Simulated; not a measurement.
## Simulated STM of Pd(110)-(1x2)-I, longbridge site

What would an STM show on Pd(110)-(1x2)-I, longbridge site at several biases?

Calculated with an electronic-structure code; plane-wave DFT, r2SCAN, built-in PAW, in the first sound run; inputs show where later runs differ.

## 1. Starting point

The cell holds 11 atoms: 10 Pd and 1 I. Its edges and angles: a = 7.780 Å, b = 2.751 Å, c = 24.564 Å, α = 90.0°, β = 90.0°, γ = 90.0°. Vacuum lies along c.

## 2. Relaxation

The structure is relaxed first, because levels and dipoles at a surface follow the positions of the outer atoms.

input.yaml reads:

```yaml
crystal:
  lattice:
    - [7.78, 0.0, 0.0]
    - [0.0, 2.7506453788, 0.0]
    - [0.0, 0.0, 24.5639373585]
  atoms:
    - { symbol: Pd, position: [0.0, 0.0, 0.3460357302] }
    - { symbol: Pd, position: [0.5, 0.0, 0.3460357302] }
    - { symbol: Pd, position: [0.25, 0.5, 0.402025235] }
    - { symbol: Pd, position: [0.75, 0.5, 0.402025235] }
    - { symbol: Pd, position: [0.0, 0.0, 0.4580147398] }
    - { symbol: Pd, position: [0.5, 0.0, 0.4580147398] }
    - { symbol: Pd, position: [0.25, 0.5, 0.5140042447] }
    - { symbol: Pd, position: [0.75, 0.5, 0.5140042447] }
    - { symbol: Pd, position: [0.0, 0.0, 0.5699937495] }
    - { symbol: Pd, position: [0.5, 0.0, 0.5699937495] }
    - { symbol: I, position: [0.25, 0.0, 0.6539642698] }
kpoints:
  mp_grid: { grid: [4, 10, 1] }
hamiltonian:
  xc: r2scan
scf:
  occupations: { method: fermi_dirac, width: 0.1 }
  convergence: { dr2_threshold: 1.0e-08 }
efield:
  axis: 3
  dipole_correction: true
  ramp_position: 0.97
  ramp_width: 0.06
relax:
  f_tol: 0.015
  max_steps: 90
  constraints: [{ sites: [0, 1, 2, 3] }]
output:
  write_potential: true
  write_density: true
  volumetric_format: npy
```

Command:

```sh
$ dft run input.yaml --threads 4 --pin off --max-ram 12288MiB --backend cpu --events-out ev --progress --plain --runs-dir out
```

Numbers of over 12 decimals in the logs are rounded to 6 here.

The log of the run:

```text
Engine: dft, aarch64-unknown-linux-gnu
Pseudopotentials: kind: paw
Pseudopotential: Pd, paw, valence charge 18, recommended cutoff 500 eV (meta_gga), Pd.paw
Pseudopotential: I, paw, valence charge 17, recommended cutoff 500 eV (meta_gga), I.paw
Functional definition: r2SCAN
  parameter k0 = 0.174
  parameter k1 = 0.065
  parameter a1 = 4.9479
  exchange = r2scan_x(k0 = k0, k1 = k1, a1 = a1)
  correlation = r2scan_c
Crystal: 11 atoms, lattice volume = 525.669 Å³
Basis set: ecut = 500 eV, 13179 PW (Γ), exchange–correlation on 240×96×720 points (64 copies of the dense FFT grid, shifted against one another)
Bands: 119, of which v1, the nominal top of the filled ones, is band 99 counted from 1 (98 counted from 0)
Symmetry: 4 space group operations
Space group: Pmm2 (ITA 25), of the structure as read, at distance tolerance 8.1e-5 Å
k-points: 18 of 40
Non-local potential: Pd, projectors of the file, l = 0: 2, l = 1: 2, l = 2: 2, l = 3: 1
Non-local potential: I, projectors of the file, l = 0: 2, l = 1: 2, l = 2: 2, l = 3: 2
PAW form: soft (Blöchl's): semilocal exchange-correlation on the pseudo side does not see the compensation charge
PAW frozen core: Pd, regenerated for the run's functional (the file was generated under x = pbe(κ = 0.804, μ = 0.219515), c = pbe(β = 0.066725))
PAW frozen core: I, regenerated for the run's functional (the file was generated under x = pbe(κ = 0.804, μ = 0.219515), c = pbe(β = 0.066725))
PAW one-centre angular grid: Pd, 590 points (default); XC on 160 Gauss nodes
PAW one-centre angular grid: I, 590 points (default); XC on 160 Gauss nodes
Initial density: superposition of atomic densities (neutral atoms: chi_scale 0, normalization atom), corrected by the library's trained network
Initial wavefunctions: pseudopotential atomic-orbital guess
Functional: x = r2scan, c = r2scan; τ floored in thin density (d = 2e-4 eV/Å³)
SCF iter   1: F=—  HF=-77381.419748 eV  |F-HF|=—  |Δ(HF+E_count)|=         —  Δρ=1.18e-2  dr2=1.05e0  dr2_τ=1.03e-1  ethr=1.77e-3  p=0.056 e·Å  D=1.93e-2 V/Å  ΔV_dip=-0.47 eV  dr2_dipole=2.85e-2  V_vac-E_F(+/−)=4.42/4.89 eV  ⟨swp⟩=8.1  Hψ=9827  notcnv=0  defer=84
efield: sawtooth ramp at fractional position 0.9700 (set: `efield.ramp_position`, or a place that a band, a saddle search or an elastic batch's reference lends), width 0.0600; the density the first Hamiltonian is built on has a dipole p = 0.056 e·Å; the dipole correction subtracts the counter field D = 1.93e-2 V/Å, which shifts the + side's vacuum level by -0.47 eV against the − side's; the planar-averaged density in the ramp window peaks in size at 6.5e-6 e/Å³
preconditioner: auto → LDOS  [metal: Δε(μ)=0.012 eV  Ē_g=7.281 eV  σ=0.100 eV  W_gap=0.03  n_scr=84 (ndim 8)  ℏωp=16.8 eV  f_vac=0.612  D(μ)=18.85/eV (n_scr^D=146)  β→1.0]
SCF iter   2: F=—  HF=-77381.660270 eV  |F-HF|=—  |Δ(HF+E_count)|=   2.41e-1  Δρ=1.12e-2  dr2=6.33e-1  dr2_τ=3.43e-2  ethr=5.31e-4  p=0.036 e·Å  D=1.24e-2 V/Å  ΔV_dip=-0.30 eV  dr2_dipole=8.18e-3  V_vac-E_F(+/−)=4.47/4.77 eV  ⟨swp⟩=2.4  Hψ=3637  notcnv=0  defer=158
SCF iter   3: F=—  HF=-77381.509980 eV  |F-HF|=—  |Δ(HF+E_count)|=   1.50e-1  Δρ=2.19e-3  dr2=1.16e-1  dr2_τ=3.58e-3  ethr=3.21e-4  p=0.044 e·Å  D=1.51e-2 V/Å  ΔV_dip=-0.37 eV  dr2_dipole=6.28e-3  V_vac-E_F(+/−)=4.43/4.80 eV  ⟨swp⟩=2.0  Hψ=3132  notcnv=0  defer=158
SCF iter   4: F=—  HF=-77381.505618 eV  |F-HF|=—  |Δ(HF+E_count)|=   4.36e-3  Δρ=1.40e-3  dr2=2.01e-2  dr2_τ=3.60e-4  ethr=5.88e-5  p=0.044 e·Å  D=1.52e-2 V/Å  ΔV_dip=-0.37 eV  dr2_dipole=6.76e-4  V_vac-E_F(+/−)=4.45/4.82 eV  ⟨swp⟩=2.1  Hψ=3203  notcnv=0  defer=161
SCF iter   5: F=—  HF=-77381.504795 eV  |F-HF|=—  |Δ(HF+E_count)|=   8.23e-4  Δρ=5.62e-4  dr2=6.19e-3  dr2_τ=1.63e-4  ethr=1.02e-5  p=0.041 e·Å  D=1.41e-2 V/Å  ΔV_dip=-0.35 eV  dr2_dipole=6.14e-5  V_vac-E_F(+/−)=4.45/4.80 eV  ⟨swp⟩=2.0  Hψ=2961  notcnv=0  defer=161
SCF iter   6: F=—  HF=-77381.504590 eV  |F-HF|=—  |Δ(HF+E_count)|=   2.05e-4  Δρ=2.92e-4  dr2=9.67e-4  dr2_τ=1.11e-5  ethr=3.14e-6  p=0.041 e·Å  D=1.40e-2 V/Å  ΔV_dip=-0.34 eV  dr2_dipole=9.29e-6  V_vac-E_F(+/−)=4.46/4.80 eV  ⟨swp⟩=2.0  Hψ=2585  notcnv=0  defer=161
SCF iter   7: F=—  HF=-77381.504593 eV  |F-HF|=—  |Δ(HF+E_count)|=   2.68e-6  Δρ=1.59e-4  dr2=3.46e-4  dr2_τ=3.81e-6  ethr=4.91e-7  p=0.041 e·Å  D=1.40e-2 V/Å  ΔV_dip=-0.34 eV  dr2_dipole=1.91e-5  V_vac-E_F(+/−)=4.46/4.81 eV  ⟨swp⟩=1.9  Hψ=2380  notcnv=0  defer=161
SCF iter   8: F=—  HF=-77381.504583 eV  |F-HF|=—  |Δ(HF+E_count)|=   9.77e-6  Δρ=5.90e-5  dr2=3.58e-5  dr2_τ=7.99e-7  ethr=1.76e-7  p=0.041 e·Å  D=1.40e-2 V/Å  ΔV_dip=-0.34 eV  dr2_dipole=1.84e-7  V_vac-E_F(+/−)=4.46/4.81 eV  ⟨swp⟩=1.7  Hψ=2135  notcnv=0  defer=161
SCF iter   9: F=—  HF=-77381.504581 eV  |F-HF|=—  |Δ(HF+E_count)|=   1.64e-6  Δρ=2.64e-5  dr2=6.74e-6  dr2_τ=1.38e-7  ethr=1.81e-8  p=0.041 e·Å  D=1.41e-2 V/Å  ΔV_dip=-0.35 eV  dr2_dipole=1.12e-7  V_vac-E_F(+/−)=4.46/4.81 eV  ⟨swp⟩=2.0  Hψ=2744  notcnv=0  defer=161
SCF iter  10: F=—  HF=-77381.504540 eV  |F-HF|=—  |Δ(HF+E_count)|=   4.11e-5  Δρ=1.44e-5  dr2=2.41e-6  dr2_τ=1.96e-8  ethr=3.42e-9  p=0.041 e·Å  D=1.41e-2 V/Å  ΔV_dip=-0.35 eV  dr2_dipole=5.91e-8  V_vac-E_F(+/−)=4.46/4.81 eV  ⟨swp⟩=1.8  Hψ=2319  notcnv=0  defer=161
SCF iter  11: F=—  HF=-77381.504540 eV  |F-HF|=—  |Δ(HF+E_count)|=   1.69e-7  Δρ=5.28e-6  dr2=2.96e-7  dr2_τ=7.06e-9  ethr=1.22e-9  p=0.041 e·Å  D=1.41e-2 V/Å  ΔV_dip=-0.35 eV  dr2_dipole=1.39e-8  V_vac-E_F(+/−)=4.46/4.81 eV  ⟨swp⟩=1.8  Hψ=2347  notcnv=0  defer=161
SCF iter  12: F=—  HF=-77381.504540 eV  |F-HF|=—  |Δ(HF+E_count)|=   1.57e-8  Δρ=2.78e-6  dr2=6.20e-8  dr2_τ=3.28e-9  ethr=1.50e-10  p=0.041 e·Å  D=1.41e-2 V/Å  ΔV_dip=-0.35 eV  dr2_dipole=6.98e-10  V_vac-E_F(+/−)=4.46/4.81 eV  ⟨swp⟩=2.0  Hψ=3052  notcnv=0  defer=161
SCF iter  13: F=-77381.504540 eV  HF=-77381.504540 eV  |F-HF|=1.23e-8  |Δ(HF+E_count)|=   1.20e-8  Δρ=8.28e-7  dr2=7.86e-9  dr2_τ=1.80e-10  ethr=5.08e-12  p=0.041 e·Å  D=1.41e-2 V/Å  ΔV_dip=-0.35 eV  dr2_dipole=2.90e-10  V_vac-E_F(+/−)=4.46/4.81 eV  ⟨swp⟩=7.8  Hψ=14512  notcnv=0
SCF 1 converged in 13 iterations: F = -77381.504540 eV  dr2 = 7.86e-9
  greatest PAW one-centre occupation: 1.003 electrons in one spin orbital (limit 2), on the Pd atom at site 0 (counted from 0), in its partial waves of l = 0
relax step   1: F+E_penalty+E_count = -77381.50454045 eV  Δ(F+E_penalty+E_count) = +0.000e0 eV  max|allowed force component| = 5.065e-1 eV/Å  Δτ_max = 0.0000 Å  (13 SCF iters, accepted)
Initial density: handed on by an earlier stage of this run
Initial wavefunctions: those handed on with the density
[...]
NSCF: frozen V_eff on 18 k-points
the band table was solved once a step of the walk had ended and its energy, with any forces and stress, was formed, with the checks that follow a solve (12120 applications of the Hamiltonian). They found nothing against the state; the energy, forces and stress were not computed again (output.eigenvalues in the input reference)
iter 1 solved again at ethr=2.72e-12 eV; its pass at ethr=3.10e-3 eV (dr2=5.35e-9 eV) is discarded
SCF iter   1: F=—  HF=-77381.555422 eV  |F-HF|=—  |Δ(HF+E_count)|=         —  Δρ=7.36e-7  dr2=5.38e-9  dr2_τ=1.71e-10  ethr=2.72e-12  p=0.058 e·Å  D=2.01e-2 V/Å  ΔV_dip=-0.49 eV  dr2_dipole=5.70e-11  V_vac-E_F(+/−)=4.32/4.82 eV  ⟨swp⟩=2.1  Hψ=7507  notcnv=0
efield: sawtooth ramp at fractional position 0.9700 (kept from the solve that this one continues, or follows in the run), width 0.0600; the density the first Hamiltonian is built on has a dipole p = 0.058 e·Å; the dipole correction subtracts the counter field D = 2.01e-2 V/Å, which shifts the + side's vacuum level by -0.49 eV against the − side's; the planar-averaged density in the ramp window peaks in size at 1.5e-6 e/Å³
preconditioner: auto → LDOS  [metal: Δε(μ)=0.008 eV  Ē_g=7.271 eV  σ=0.100 eV  W_gap=0.02  n_scr=84 (ndim 8)  ℏωp=16.8 eV  f_vac=0.614  D(μ)=18.92/eV (n_scr^D=146)  β→1.0]
iter 2 met the thresholds in force, and the SCF goes on: an eigenvalue changes by 8.33 meV, over its tolerance of 3.16 meV (output.eigenvalues, Limitations)
SCF iter   2: F=-77381.555422 eV  HF=-77381.555422 eV  |F-HF|=3.41e-9  |Δ(HF+E_count)|=   5.54e-9  Δρ=5.56e-7  dr2=2.72e-9  dr2_τ=9.06e-11  ethr=2.72e-12  p=0.058 e·Å  D=2.01e-2 V/Å  ΔV_dip=-0.49 eV  dr2_dipole=3.45e-11  V_vac-E_F(+/−)=4.32/4.82 eV  ⟨swp⟩=8.1  Hψ=12361  notcnv=0
iter 3 met the thresholds in force, and the SCF goes on: an eigenvalue changes by 7.80 meV, over its tolerance of 3.16 meV (output.eigenvalues, Limitations)
SCF iter   3: F=-77381.555422 eV  HF=-77381.555422 eV  |F-HF|=4.16e-9  |Δ(HF+E_count)|=  3.93e-10  Δρ=3.01e-7  dr2=1.24e-9  dr2_τ=2.51e-11  ethr=1.38e-12  p=0.058 e·Å  D=2.01e-2 V/Å  ΔV_dip=-0.49 eV  dr2_dipole=3.02e-11  V_vac-E_F(+/−)=4.32/4.82 eV  ⟨swp⟩=6.0  Hψ=12337  notcnv=0
Mixer restart at iter 3: flushing history
SCF iter   4: F=-77381.555422 eV  HF=-77381.555422 eV  |F-HF|=5.63e-7  |Δ(HF+E_count)|=   1.89e-8  Δρ=3.75e-6  dr2=4.44e-7  dr2_τ=5.34e-9  ethr=1.00e-12  p=0.058 e·Å  D=2.01e-2 V/Å  ΔV_dip=-0.49 eV  dr2_dipole=1.29e-7  V_vac-E_F(+/−)=4.32/4.82 eV  ⟨swp⟩=3.0  Hψ=4293  notcnv=0  κ⁻¹=1.0e0(r=1)
SCF iter   5: F=-77381.555421 eV  HF=-77381.555422 eV  |F-HF|=1.19e-6  |Δ(HF+E_count)|=   1.82e-9  Δρ=4.75e-6  dr2=9.52e-7  dr2_τ=8.60e-9  ethr=1.00e-12  p=0.058 e·Å  D=2.01e-2 V/Å  ΔV_dip=-0.49 eV  dr2_dipole=2.52e-7  V_vac-E_F(+/−)=4.32/4.82 eV  ⟨swp⟩=2.1  Hψ=2986  notcnv=0  κ⁻¹=2.9e-2(r=2)
SCF iter   6: F=-77381.555422 eV  HF=-77381.555422 eV  |F-HF|=2.01e-8  |Δ(HF+E_count)|=   1.47e-8  Δρ=1.13e-6  dr2=2.08e-8  dr2_τ=4.84e-10  ethr=1.00e-12  p=0.058 e·Å  D=2.01e-2 V/Å  ΔV_dip=-0.49 eV  dr2_dipole=2.51e-10  V_vac-E_F(+/−)=4.32/4.82 eV  ⟨swp⟩=2.1  Hψ=3656  notcnv=0  κ⁻¹=1.2e-3(r=3)
SCF iter   7: F=-77381.555422 eV  HF=-77381.555422 eV  |F-HF|=4.87e-9  |Δ(HF+E_count)|=  7.13e-10  Δρ=5.50e-7  dr2=4.44e-9  dr2_τ=1.17e-10  ethr=1.00e-12  p=0.058 e·Å  D=2.01e-2 V/Å  ΔV_dip=-0.49 eV  dr2_dipole=8.99e-11  V_vac-E_F(+/−)=4.32/4.82 eV  ⟨swp⟩=7.1  Hψ=13010  notcnv=0
SCF 5 converged in 7 iterations: F = -77381.555422 eV  dr2 = 4.44e-9
NSCF: frozen V_eff on 18 k-points
the band table was solved once a step of the walk had ended and its energy, with any forces and stress, was formed, with the checks that follow a solve (9310 applications of the Hamiltonian). They found nothing against the state; the energy, forces and stress were not computed again (output.eigenvalues in the input reference)
WARN: The output density's exchange-correlation potential varies sharply where the density is thin. Do not read a vacuum level from v_tot or v_xc, or from such a field of the output density. On a cell that repeats whose density bears no net charge and no dipole along the vacuum's axis use v_es (v_loc + v_h of the components); under efield.dipole_correction with no amplitude use v_es + v_field, which holds any externa [...]
SCF converged after 7 iterations
an eigenvalue changed by more than its tolerance at an iteration that met the thresholds in force, so the SCF went on 2 times, its first undamped step at iteration 3: the last check found none over its tolerance
Free energy (F): -77381.555422 eV
Harris-Foulkes:  -77381.555422 eV  (|F-HF|=4.87e-9)
Internal energy: -77380.952442 eV  (E = F + TS)
E sigma→0 (E₀):  -77381.253932 eV
Entropy (-TS):   -0.602980 eV (-54.816 meV/atom)
Fermi energy:    3.065182 eV
Dipole field:    D = 0.020135 V/Å  (p = 0.058494 e·Å, saw-weighted, corrected)
Work function:   Φ+ = 4.3226 eV   Φ− = 4.8172 eV
Levels:          The Fermi level and band energies are counted from a zero that moves with the ramp; work functions are not
--- Per-component energies (eV) ---
  E_band       = -4943.691354
  E_kinetic    = 5342.912793
  E_local      = -327592.711968  (includes V_loc(G=0)·N_el)
  E_nonlocal   = 2091.475554
  E_hartree    = 160698.973530
  E_xc         = -1717.487338
  E_vxc        = -2456.248719  (∫ρ·V_xc dr)
  E_paw        = -42562.538057  (= ΣΔE_a)
  E_vpaw       = -3909.018189  (= ΣTr[D̂ρ^β])
  E_aug_tail   = 0.001066  (compensation charges beyond the density's cutoff)
  E_vtau       = 179.560284  (kinetic-family band-sum trace: ∫τ·v_τ [+ j·A + Jᵃ·Aᵃ] dr)
  E_efield     = 0.000589  (sawtooth field / dipole correction)
  E_vefield    = 2.386962  (∫n·V_field dr)
  E_ewald      = 126362.869202
  E_core_change = -4.447813  (= ΣΔE_core)
  E_smearing   = -0.602980  (= −TS)
  E_closure    = 0.000000  (closes the sum)
  Σ components = -77381.555422   (vs F -77381.555422, Δ=0.00e0)
--- Forces (eV/Å), atoms counted from 1 ---
  atom   1  Pd     0.01070570     0.00000000     0.40879770
  atom   2  Pd    -0.01070570     0.00000000     0.40879770
  atom   3  Pd     0.00000000     0.00000000    -0.50360555
  atom   4  Pd     0.00000000     0.00000000    -0.31754155
  atom   5  Pd    -0.00235780     0.00000000     0.00080862
  atom   6  Pd     0.00235780     0.00000000     0.00080862
  atom   7  Pd     0.00000000     0.00000000     0.00312514
  atom   8  Pd     0.00000000     0.00000000     0.00044404
  atom   9  Pd     0.00170476     0.00000000    -0.00073761
  atom  10  Pd    -0.00170476     0.00000000    -0.00073761
  atom  11  I      0.00000000     0.00000000    -0.00015845
  max |Σ_I F_I| component: 1.04e-6 eV/Å
--- Band table (eV; the first three rows and the last of 18) ---
  k-point 0: bands = [... 95 lower, 2.8303, 2.8508, 2.9097, 2.9448, 2.9809, 3.1197, 3.2666, 3.3773, ... 16 higher]
  k-point 1: bands = [... 95 lower, 2.6209, 2.6959, 2.7145, 3.0109, 3.0723, 3.1532, 3.2744, 3.8924, ... 16 higher]
  k-point 2: bands = [... 95 lower, 2.5003, 2.5046, 2.6957, 2.7489, 2.9726, 3.2725, 3.6757, 3.8788, ... 16 higher]
  k-point 17: bands = [... 95 lower, 3.1772, 3.1977, 3.3883, 3.5508, 5.6206, 5.7179, 5.9741, 6.0903, ... 16 higher]
--- Relaxed structure (4 steps of the walk, 4 accepted, 0 SCFs on fresh bases) ---
  F+E_penalty+E_count = -77381.55542220 eV   max|allowed force component| = 3.120e-3 eV/Å
  atoms:
    - { symbol: Pd, position: [0.0, 0.0, 0.3460357302] }
    - { symbol: Pd, position: [0.5, 0.0, 0.3460357302] }
    - { symbol: Pd, position: [0.25, 0.5, 0.402025] }
    - { symbol: Pd, position: [0.75, 0.5, 0.402025] }
    - { symbol: Pd, position: [-0.00452661, 0.0, 0.458659] }
    - { symbol: Pd, position: [0.504527, 0.0, 0.458659] }
    - { symbol: Pd, position: [0.25, 0.5, 0.513180] }
    - { symbol: Pd, position: [0.75, 0.5, 0.519444] }
    - { symbol: Pd, position: [0.00556474, 0.0, 0.571546] }
    - { symbol: Pd, position: [0.494435, 0.0, 0.571546] }
    - { symbol: I, position: [0.25, 0.0, 0.651267] }
```

It took 7.1 min on 4 threads of Arm Neoverse V1, shared host; peak memory 3.4 GiB; 28 min of CPU time.

Relaxation path:

```csv
step,energy less that of the first step (eV),largest force component (eV/Å)
1,0.0000,0.5065
2,-0.0453,0.2017
3,-0.0507,0.0270
4,-0.0509,0.0031
```

The run keeps the 4 symmetry operations that it works with, so distortions that break them were not tested.

The atoms that moved most (Å):

```csv
atom,dx,dy,dz,length
Pd8,0.000,0.000,0.134,0.134
I11,0.000,0.000,-0.066,0.066
Pd9,0.043,0.000,0.038,0.058
Pd10,-0.043,0.000,0.038,0.058
Pd6,0.035,0.000,0.016,0.039
Pd5,-0.035,0.000,0.016,0.039
Pd7,0.000,0.000,-0.020,0.020
```

This step gave:

| Item | Value |
| --- | --- |
| energy at zero smearing | -77381.2539 eV |
| work function, upper face | 4.323 eV |
| work function, lower face | 4.817 eV |
| dipole along the normal | 0.05849 e·Å |
| step between the vacuum levels | -0.4946 eV |

The relaxation took 4 steps and lowered the energy by 0.051 eV; the largest force on the free atoms ends at 0.0031 eV/Å.

The work function of the upper face is 4.32 eV.

(Part 1 of 3 ends here.)

[Logs are printed without paths, hosts, clocks, repeated set-up lines and the standing remarks that a program may print on its own settings, such as how far it seeks lower states.]

[Hosts, paths, dates, database ids (printed as entryN), source tags and the programs' standing remarks are cut or masked in the printed files.]
